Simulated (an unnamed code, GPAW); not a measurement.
# Optical response of Sr3SiS (model structure), part 2 of 3

Aim: the dielectric function of Sr3SiS (model structure), and the optical constants that follow from it. The cell was made here by substitution or stacking, whether or not such a phase is known. It was built so: All O replaced by S and Sn replaced by Si in the Pm-3m structure of Sr3SnO. The cell is first relaxed with the unnamed code.

GPAW 26.7.0; DFT, revPBE, plane-wave PAW (GPAW data sets), scalar-relativistic, RPA, optical limit.

So far: Starting point; Relaxation.

**3. Ground state**

The self-consistent density comes first; it also tells whether there is a gap, which decides the occupations and the need for a Drude term.

This step: DFT, revPBE, plane-wave PAW (GPAW data sets), scalar-relativistic, ground state (GPAW 26.7.0).

Input file gs.py:

```python
from ase import Atoms
from ase.dft.bandgap import bandgap
from gpaw import GPAW, PW, FermiDirac

atoms = Atoms(['Sr', 'Sr', 'Sr', 'S', 'Si'],
              cell=[[5.643286949200, 0.000000000000, 0.000000000000],
                    [0.000000000000, 5.643286949200, 0.000000000000],
                    [0.000000000000, 0.000000000000, 5.643286949200]],
              scaled_positions=[[0.500000000000, 0.500000000000, 0.000000000000],
                                [0.500000000000, 0.000000000000, 0.500000000000],
                                [1.000000000000, 0.500000000000, 0.500000000000],
                                [0.500000000000, 0.500000000000, 0.500000000000],
                                [0.000000000000, 1.000000000000, 0.000000000000]],
              pbc=[True, True, True])
atoms.calc = GPAW(mode=PW(500), xc='revPBE', kpts={'size': (4, 4, 4), 'gamma': True},
                  occupations=FermiDirac(0.05), maxiter=150, txt='gs.txt')
print('energy (eV)', atoms.get_potential_energy())
print('Fermi level (eV)', atoms.calc.get_fermi_level())
print('valence electrons', atoms.calc.get_number_of_electrons())
print('gap (eV)', bandgap(atoms.calc, output=None)[0])
print('direct gap (eV)', bandgap(atoms.calc, direct=True, output=None)[0])
atoms.calc.write('gs.gpw')
```

Launch:

```bash
> OMP_NUM_THREADS=1 python gs.py
```

Numbers of over 12 decimals in the logs are rounded to 6 here.

The log of the run:

```text
__  _  _
 | _ |_)|_||  |
 |__||  | ||/\| - 26.7.0

Versions:
  Python: 3.12.14
  ASE:    3.29.0
  Numpy:  2.5.5
  Scipy:  1.18.1
  Libxc:  7.0.0

Input parameters:
  mode=PW(ecut=500.0),
  kpts=MonkhorstPack(size=(4, 4, 4), gamma=True),
  maxiter=150,
  occupations=Occupations(name='fermi-dirac', width=0.05, fixmagmom=False),
  xc=XC(name='revPBE')

Diagonalizing LCAO Hamiltonian
Converting LCAO to pw mode
    .-------------.
   /|             |
  / |             |
 *  |             |
 |  |             |
 | Sr    S        |
 |  |   Sr        |
 |  .-------------.
 | /     Sr      /
 |/             /
 Si------------*

Atoms  # Å, Bohr magnetons
|   | symbol |        x |        y |        z |    initial magnetic moments |
| 0 |     Sr | 2.821643 | 2.821643 | 0.000000 | ( 0.0000,  0.0000,  0.0000) |
| 1 |     Sr | 2.821643 | 0.000000 | 2.821643 | ( 0.0000,  0.0000,  0.0000) |
| 2 |     Sr | 5.643287 | 2.821643 | 2.821643 | ( 0.0000,  0.0000,  0.0000) |
| 3 |      S | 2.821643 | 2.821643 | 2.821643 | ( 0.0000,  0.0000,  0.0000) |
| 4 |     Si | 0.000000 | 5.643287 | 0.000000 | ( 0.0000,  0.0000,  0.0000) |

Unit cell  # Å
| periodic |        x |        y |        z |  lengths |    angles |
|      yes | 5.643287 | 0.000000 | 0.000000 | 5.643287 | 90.000000 |
|      yes | 0.000000 | 5.643287 | 0.000000 | 5.643287 | 90.000000 |
|      yes | 0.000000 | 0.000000 | 5.643287 | 5.643287 | 90.000000 |

Number of symmetries: 48
Symmetry operations  # r_c * U_cc + t_c -> r_c
|    | kind |            matrix            |
|  0 |  E   |  1, 0, 0,  0, 1, 0,  0, 0, 1 |
|  1 |  σ   |  1, 0, 0,  0, 1, 0,  0, 0,-1 |
|  2 |  σ   |  1, 0, 0,  0, 0, 1,  0, 1, 0 |
|  3 |  C4  |  1, 0, 0,  0, 0, 1,  0,-1, 0 |
|  4 |  C4  |  1, 0, 0,  0, 0,-1,  0, 1, 0 |
|  5 |  σ   |  1, 0, 0,  0, 0,-1,  0,-1, 0 |
|  6 |  σ   |  1, 0, 0,  0,-1, 0,  0, 0, 1 |
|  7 |  C2  |  1, 0, 0,  0,-1, 0,  0, 0,-1 |
|  8 |  σ   |  0, 1, 0,  1, 0, 0,  0, 0, 1 |
|  9 |  C2  |  0, 1, 0,  1, 0, 0,  0, 0,-1 |
| 10 |  C3  |  0, 1, 0,  0, 0, 1,  1, 0, 0 |
| 11 |  S6  |  0, 1, 0,  0, 0, 1, -1, 0, 0 |
| 12 |  S6  |  0, 1, 0,  0, 0,-1,  1, 0, 0 |
| 13 |  C3  |  0, 1, 0,  0, 0,-1, -1, 0, 0 |
| 14 |  C4  |  0, 1, 0, -1, 0, 0,  0, 0, 1 |
| 15 |  S4  |  0, 1, 0, -1, 0, 0,  0, 0,-1 |
| 16 |  C3  |  0, 0, 1,  1, 0, 0,  0, 1, 0 |
| 17 |  S6  |  0, 0, 1,  1, 0, 0,  0,-1, 0 |
| 18 |  σ   |  0, 0, 1,  0, 1, 0,  1, 0, 0 |
| 19 |  C4  |  0, 0, 1,  0, 1, 0, -1, 0, 0 |
| 20 |  C2  |  0, 0, 1,  0,-1, 0,  1, 0, 0 |
| 21 |  S4  |  0, 0, 1,  0,-1, 0, -1, 0, 0 |
| 22 |  S6  |  0, 0, 1, -1, 0, 0,  0, 1, 0 |
| 23 |  C3  |  0, 0, 1, -1, 0, 0,  0,-1, 0 |
| 24 |  S6  |  0, 0,-1,  1, 0, 0,  0, 1, 0 |
| 25 |  C3  |  0, 0,-1,  1, 0, 0,  0,-1, 0 |
| 26 |  C4  |  0, 0,-1,  0, 1, 0,  1, 0, 0 |
| 27 |  σ   |  0, 0,-1,  0, 1, 0, -1, 0, 0 |
| 28 |  S4  |  0, 0,-1,  0,-1, 0,  1, 0, 0 |
| 29 |  C2  |  0, 0,-1,  0,-1, 0, -1, 0, 0 |
| 30 |  C3  |  0, 0,-1, -1, 0, 0,  0, 1, 0 |
| 31 |  S6  |  0, 0,-1, -1, 0, 0,  0,-1, 0 |
| 32 |  C4  |  0,-1, 0,  1, 0, 0,  0, 0, 1 |
| 33 |  S4  |  0,-1, 0,  1, 0, 0,  0, 0,-1 |
| 34 |  S6  |  0,-1, 0,  0, 0, 1,  1, 0, 0 |
| 35 |  C3  |  0,-1, 0,  0, 0, 1, -1, 0, 0 |
| 36 |  C3  |  0,-1, 0,  0, 0,-1,  1, 0, 0 |
| 37 |  S6  |  0,-1, 0,  0, 0,-1, -1, 0, 0 |
| 38 |  σ   |  0,-1, 0, -1, 0, 0,  0, 0, 1 |
| 39 |  C2  |  0,-1, 0, -1, 0, 0,  0, 0,-1 |
| 40 |  σ   | -1, 0, 0,  0, 1, 0,  0, 0, 1 |
| 41 |  C2  | -1, 0, 0,  0, 1, 0,  0, 0,-1 |
| 42 |  C2  | -1, 0, 0,  0, 0, 1,  0, 1, 0 |
| 43 |  S4  | -1, 0, 0,  0, 0, 1,  0,-1, 0 |
| 44 |  S4  | -1, 0, 0,  0, 0,-1,  0, 1, 0 |
| 45 |  C2  | -1, 0, 0,  0, 0,-1,  0,-1, 0 |
| 46 |  C2  | -1, 0, 0,  0,-1, 0,  0, 0, 1 |
| 47 |  i   | -1, 0, 0,  0,-1, 0,  0, 0,-1 |

BZ-sampling:
  Number of BZ points: 64
  Number of IBZ points: 10

  Monkhorst-Pack size: [4, 4, 4]
  Monkhorst-Pack shift: [0.125, 0.125, 0.125]

K-points  # in reciprocal-cell coordinates
|   |                                coordinates |     weight |
| 0 | (  0.00000000,   0.00000000,   0.00000000) | 0.01562500 |
| 1 | (  0.25000000,   0.00000000,   0.00000000) | 0.09375000 |
| 2 | (  0.25000000,   0.25000000,   0.00000000) | 0.18750000 |
| 3 | (  0.25000000,   0.25000000,   0.25000000) | 0.12500000 |
| 4 | (  0.50000000,   0.00000000,   0.00000000) | 0.04687500 |
| 5 | (  0.50000000,   0.25000000,   0.00000000) | 0.18750000 |
| 6 | (  0.50000000,   0.25000000,   0.25000000) | 0.18750000 |
| 7 | (  0.50000000,   0.50000000,   0.00000000) | 0.04687500 |
| 8 | (  0.50000000,   0.50000000,   0.25000000) | 0.09375000 |
| 9 | (  0.50000000,   0.50000000,   0.50000000) | 0.01562500 |

Plane wave coefficients: 4632
Cutoff: 500.0 eV

Spin-components: 1 (collinear spins)
Bands:           23
Projectors:      25
Spin-degeneracy: 2
Datatype:        complex128

Parallelization:
  kpt:    1
  domain: 1
  band:   1

Density:
  Valence electrons: 40.0
  Components: 1
  Grid points: [30 30 30]
  Charge: 0.0  # |e|

Potential:
  Grid points: [30 30 30]

species:
  Sr:
    name:    Strontium
    id:
    Z:       38.0
    valence: 10
    core:    28
    charge:  0.0  # [|e|]
    compensation charges:
      type: gauss
      rc: 0.40  # [Å]
      lmax: 2
    cutoffs:
      filter: 2.39  # [Å]
      core: 1.85  # [Å]
    projectors
    | kind |    occ | energy [eV] | rcut [Å] |
    |   4s |  2.000 |     -40.905 |    1.291 |
    |   5s |  2.000 |      -3.490 |    1.291 |
    |   4p |  6.000 |     -22.848 |    1.291 |
    |    p |        |       4.363 |    1.291 |
    |    d |        |       0.000 |    1.254 |

    Using partial waves for Sr as LCAO basis

  S:
    name:    Sulfur
    id:
    Z:       16.0
    valence: 6
    core:    10
    charge:  0.0  # [|e|]
    compensation charges:
      type: gauss
      rc: 0.24  # [Å]
      lmax: 2
    cutoffs:
      filter: 1.77  # [Å]
      core: 1.66  # [Å]
    projectors
    | kind |    occ | energy [eV] | rcut [Å] |
    |   3s |  2.000 |     -17.230 |    0.974 |
    |   3p |  4.000 |      -6.978 |    0.979 |
    |    s |        |       9.981 |    0.974 |
    |    p |        |      20.234 |    0.979 |
    |    d |        |       0.000 |    0.900 |

    Using partial waves for S as LCAO basis

  Si:
    name:    Silicon
    id:
    Z:       14.0
    valence: 4
    core:    10
    charge:  0.0  # [|e|]
    compensation charges:
      type: gauss
      rc: 0.33  # [Å]
      lmax: 2
    cutoffs:
      filter: 1.86  # [Å]
      core: 2.06  # [Å]
    projectors
    | kind |    occ | energy [eV] | rcut [Å] |
    |   3s |  2.000 |     -10.782 |    1.058 |
    |   3p |  2.000 |      -4.060 |    1.058 |
    |    s |        |      16.430 |    1.058 |
    |    p |        |      23.151 |    1.058 |
    |    d |        |       0.000 |    1.058 |

    Using partial waves for Si as LCAO basis

Reference energy: -278254.568339  # eV

eigensolver:
  PPCG
  Converge bands: occupied
  niter=2

density mixing:
  MSR1-Mixer
  Pratt-step length: 0.05
  Maximum mixing coefficient: 0.75
  Old densities: 10
  SVD Regularization: 0.005
  Good broyden scale: 1.0
  Trust region scale: 1.0
  Backstep threshold: 4.0
  History deletion threshold: 6.0
  Fourier metric: weight=20.0, sigma=0.015

occupation numbers:
  Fermi-Dirac:
    width: 0.0500  # eV

poisson solver:
  ecut: 4000.0  # eV

xc functional:
  name: revPBE with 2 nearest neighbor stencil

convergence criteria:
- Maximum [total energy] change in last 3 cyles: 0.0005 eV / valence electron
- Maximum integral of absolute [dens]ity change: 0.0001 electrons / valence electron
- Maximum integral of absolute [eigenst]ate change: 4e-08 eV^2 / valence electron
maximum number of iterations: 150

SCF iterations
|iter     |      energy | eigst |  dens |
|iter:   1||  -17.933176 | -0.08 |       |
|iter:   2||  -17.752906 | -1.59 | -1.03 |
|iter:   3||  -17.115356 | -1.24 | -1.09 |
|iter:   4||  -17.146605 | -2.48 | -1.54 |
|iter:   5||  -17.160595 | -3.13 | -1.86 |
|iter:   6||  -17.161696c| -4.15 | -2.57 |
|iter:   7||  -17.161721c| -4.80 | -3.23 |
|iter:   8||  -17.161728c| -5.68 | -3.57 |
|iter:   9||  -17.161738c| -6.23 | -3.81 |
|iter:  10||  -17.161733c| -6.84 | -4.07c|
|iter:  11||  -17.161733c| -7.60c| -4.90c|

Converged in 11 steps
Energy contributions relative to reference atoms: (reference = -278254.568339)

Energy contributions:
  Kinetic:          14.021604
  Coulomb:          -7.826471
  Zero:             -0.642464
  External:          0.000000
  Xc:              -22.712276
  Entropy:          -0.004252
  Spinorbit:         0.000000
  ----------------------------
  Free energy:     -17.163859
  Extrapolated:    -17.161733

dipole moment: (-34.524867, -34.524867, -34.524867)  # |e|*Ang

Fermi level: 4.849
Eigenvalues  # (at kpt = [0.000, 0.000, 0.000])
| band index |      eig [eV] | occ [0-2] |
|          0 |       -31.702 |     2.000 |
|        ... |               |           |
|         13 |        -1.526 |     2.000 |
|         14 |         0.901 |     2.000 |
|         15 |         0.901 |     2.000 |
|         16 |         0.901 |     2.000 |
|         17 |         4.782 |     1.586 |
|         18 |         4.806 |     1.410 |
|         19 |         4.806 |     1.410 |
|         20 |         4.806 |     1.410 |
|         21 |         5.000 |     0.092 |
|         22 |         5.000 |     0.092 |

No gap
No difference between direct/indirect transitions

--- standard output ---
energy (eV) -17.161733
Fermi level (eV) 4.849063
valence electrons 40.0
gap (eV) 0.0
direct gap (eV) 0.0
```

Read-outs, printed or worked out from the files:

| Property | Result |
| --- | --- |
| energy | -17.16 eV |
| Fermi energy | 4.849 eV |
| electrons | 40 |

There are states at the Fermi level within the smearing, so the occupations stay smeared and the carriers get a Drude term.

**4. Bands for the response**

At the fixed density, many empty bands are solved on the mesh of the response, since the spectrum sums over them.

This step: DFT, revPBE, plane-wave PAW (GPAW data sets), scalar-relativistic, bands at fixed density (GPAW 26.7.0).

Input file nscf.py:

```python
from ase.dft.bandgap import bandgap
from gpaw import GPAW, FermiDirac

calc = GPAW('gs.gpw').fixed_density(kpts={'size': (6, 6, 6), 'gamma': True}, nbands=83, convergence={'bands': 77},
                                    occupations=FermiDirac(0.05), txt='nscf.txt')
print('gap (eV)', bandgap(calc, output=None)[0])
print('direct gap (eV)', bandgap(calc, direct=True, output=None)[0])
print('top band over the Fermi level (eV)', min(calc.get_eigenvalues(kpt=k)[76] for k in range(len(calc.get_ibz_k_points()))) - calc.get_fermi_level())
calc.write('full.gpw', mode='all')
```

Launch:

```bash
> OMP_NUM_THREADS=1 python nscf.py
```

The log of the run:

```text
Diagonalizing LCAO Hamiltonian
Converting LCAO to pw mode
convergence criteria:
- Maximum integral of absolute [eigenst]ate change: 4e-08 eV^2 / valence electron
maximum number of iterations: 150

SCF iterations
|iter     |      energy | eigst |  dens |
|iter:   1||             | +3.64 |       |
|iter:   2||             | +2.35 |       |
|iter:   3||             | +1.38 |       |
|iter:   4||             | +0.45 |       |
|iter:   5||             | -0.27 |       |
|iter:   6||             | -0.92 |       |
|iter:   7||             | -1.63 |       |
|iter:   8||             | -2.22 |       |
|iter:   9||             | -2.92 |       |
|iter:  10||             | -3.48 |       |
|iter:  11||             | -4.17 |       |
|iter:  12||             | -4.74 |       |
|iter:  13||             | -5.42 |       |
|iter:  14||             | -5.99 |       |
|iter:  15||             | -6.65 |       |
|iter:  16||             | -7.04 |       |
|iter:  17||             | -7.39 |       |
|iter:  18||             | -7.76c|       |
SCF steps: 18
  __  _  _
 | _ |_)|_||  |
 |__||  | ||/\| - 26.7.0

Versions:
  Python: 3.12.14
  ASE:    3.29.0
  Numpy:  2.5.5
  Scipy:  1.18.1
  Libxc:  7.0.0

Input parameters:
  mode=PW(ecut=500.0),
  convergence={'bands': 77},
  gpts=array([30, 30, 30]),
  kpts=MonkhorstPack(size=(6, 6, 6), gamma=True),
  maxiter=150,
  nbands=83,
  occupations=Occupations(name='fermi-dirac', width=0.05, fixmagmom=False),
  parallel={},
  xc=XC(name='revPBE')

--- standard output ---
gap (eV) 0.0
direct gap (eV) 0.0
top band over the Fermi level (eV) 18.738241
```

[end of part 2 of 3]

[Machine, clock and banner lines and Python warnings are left out of the logs.]

[Logs are printed without paths, hosts, clocks, repeated set-up lines and the standing remarks that a program may print on its own settings, such as how far it seeks lower states.]

[Hosts, paths, dates, database ids (printed as entryN), source tags and the programs' standing remarks are cut or masked in the printed files.]
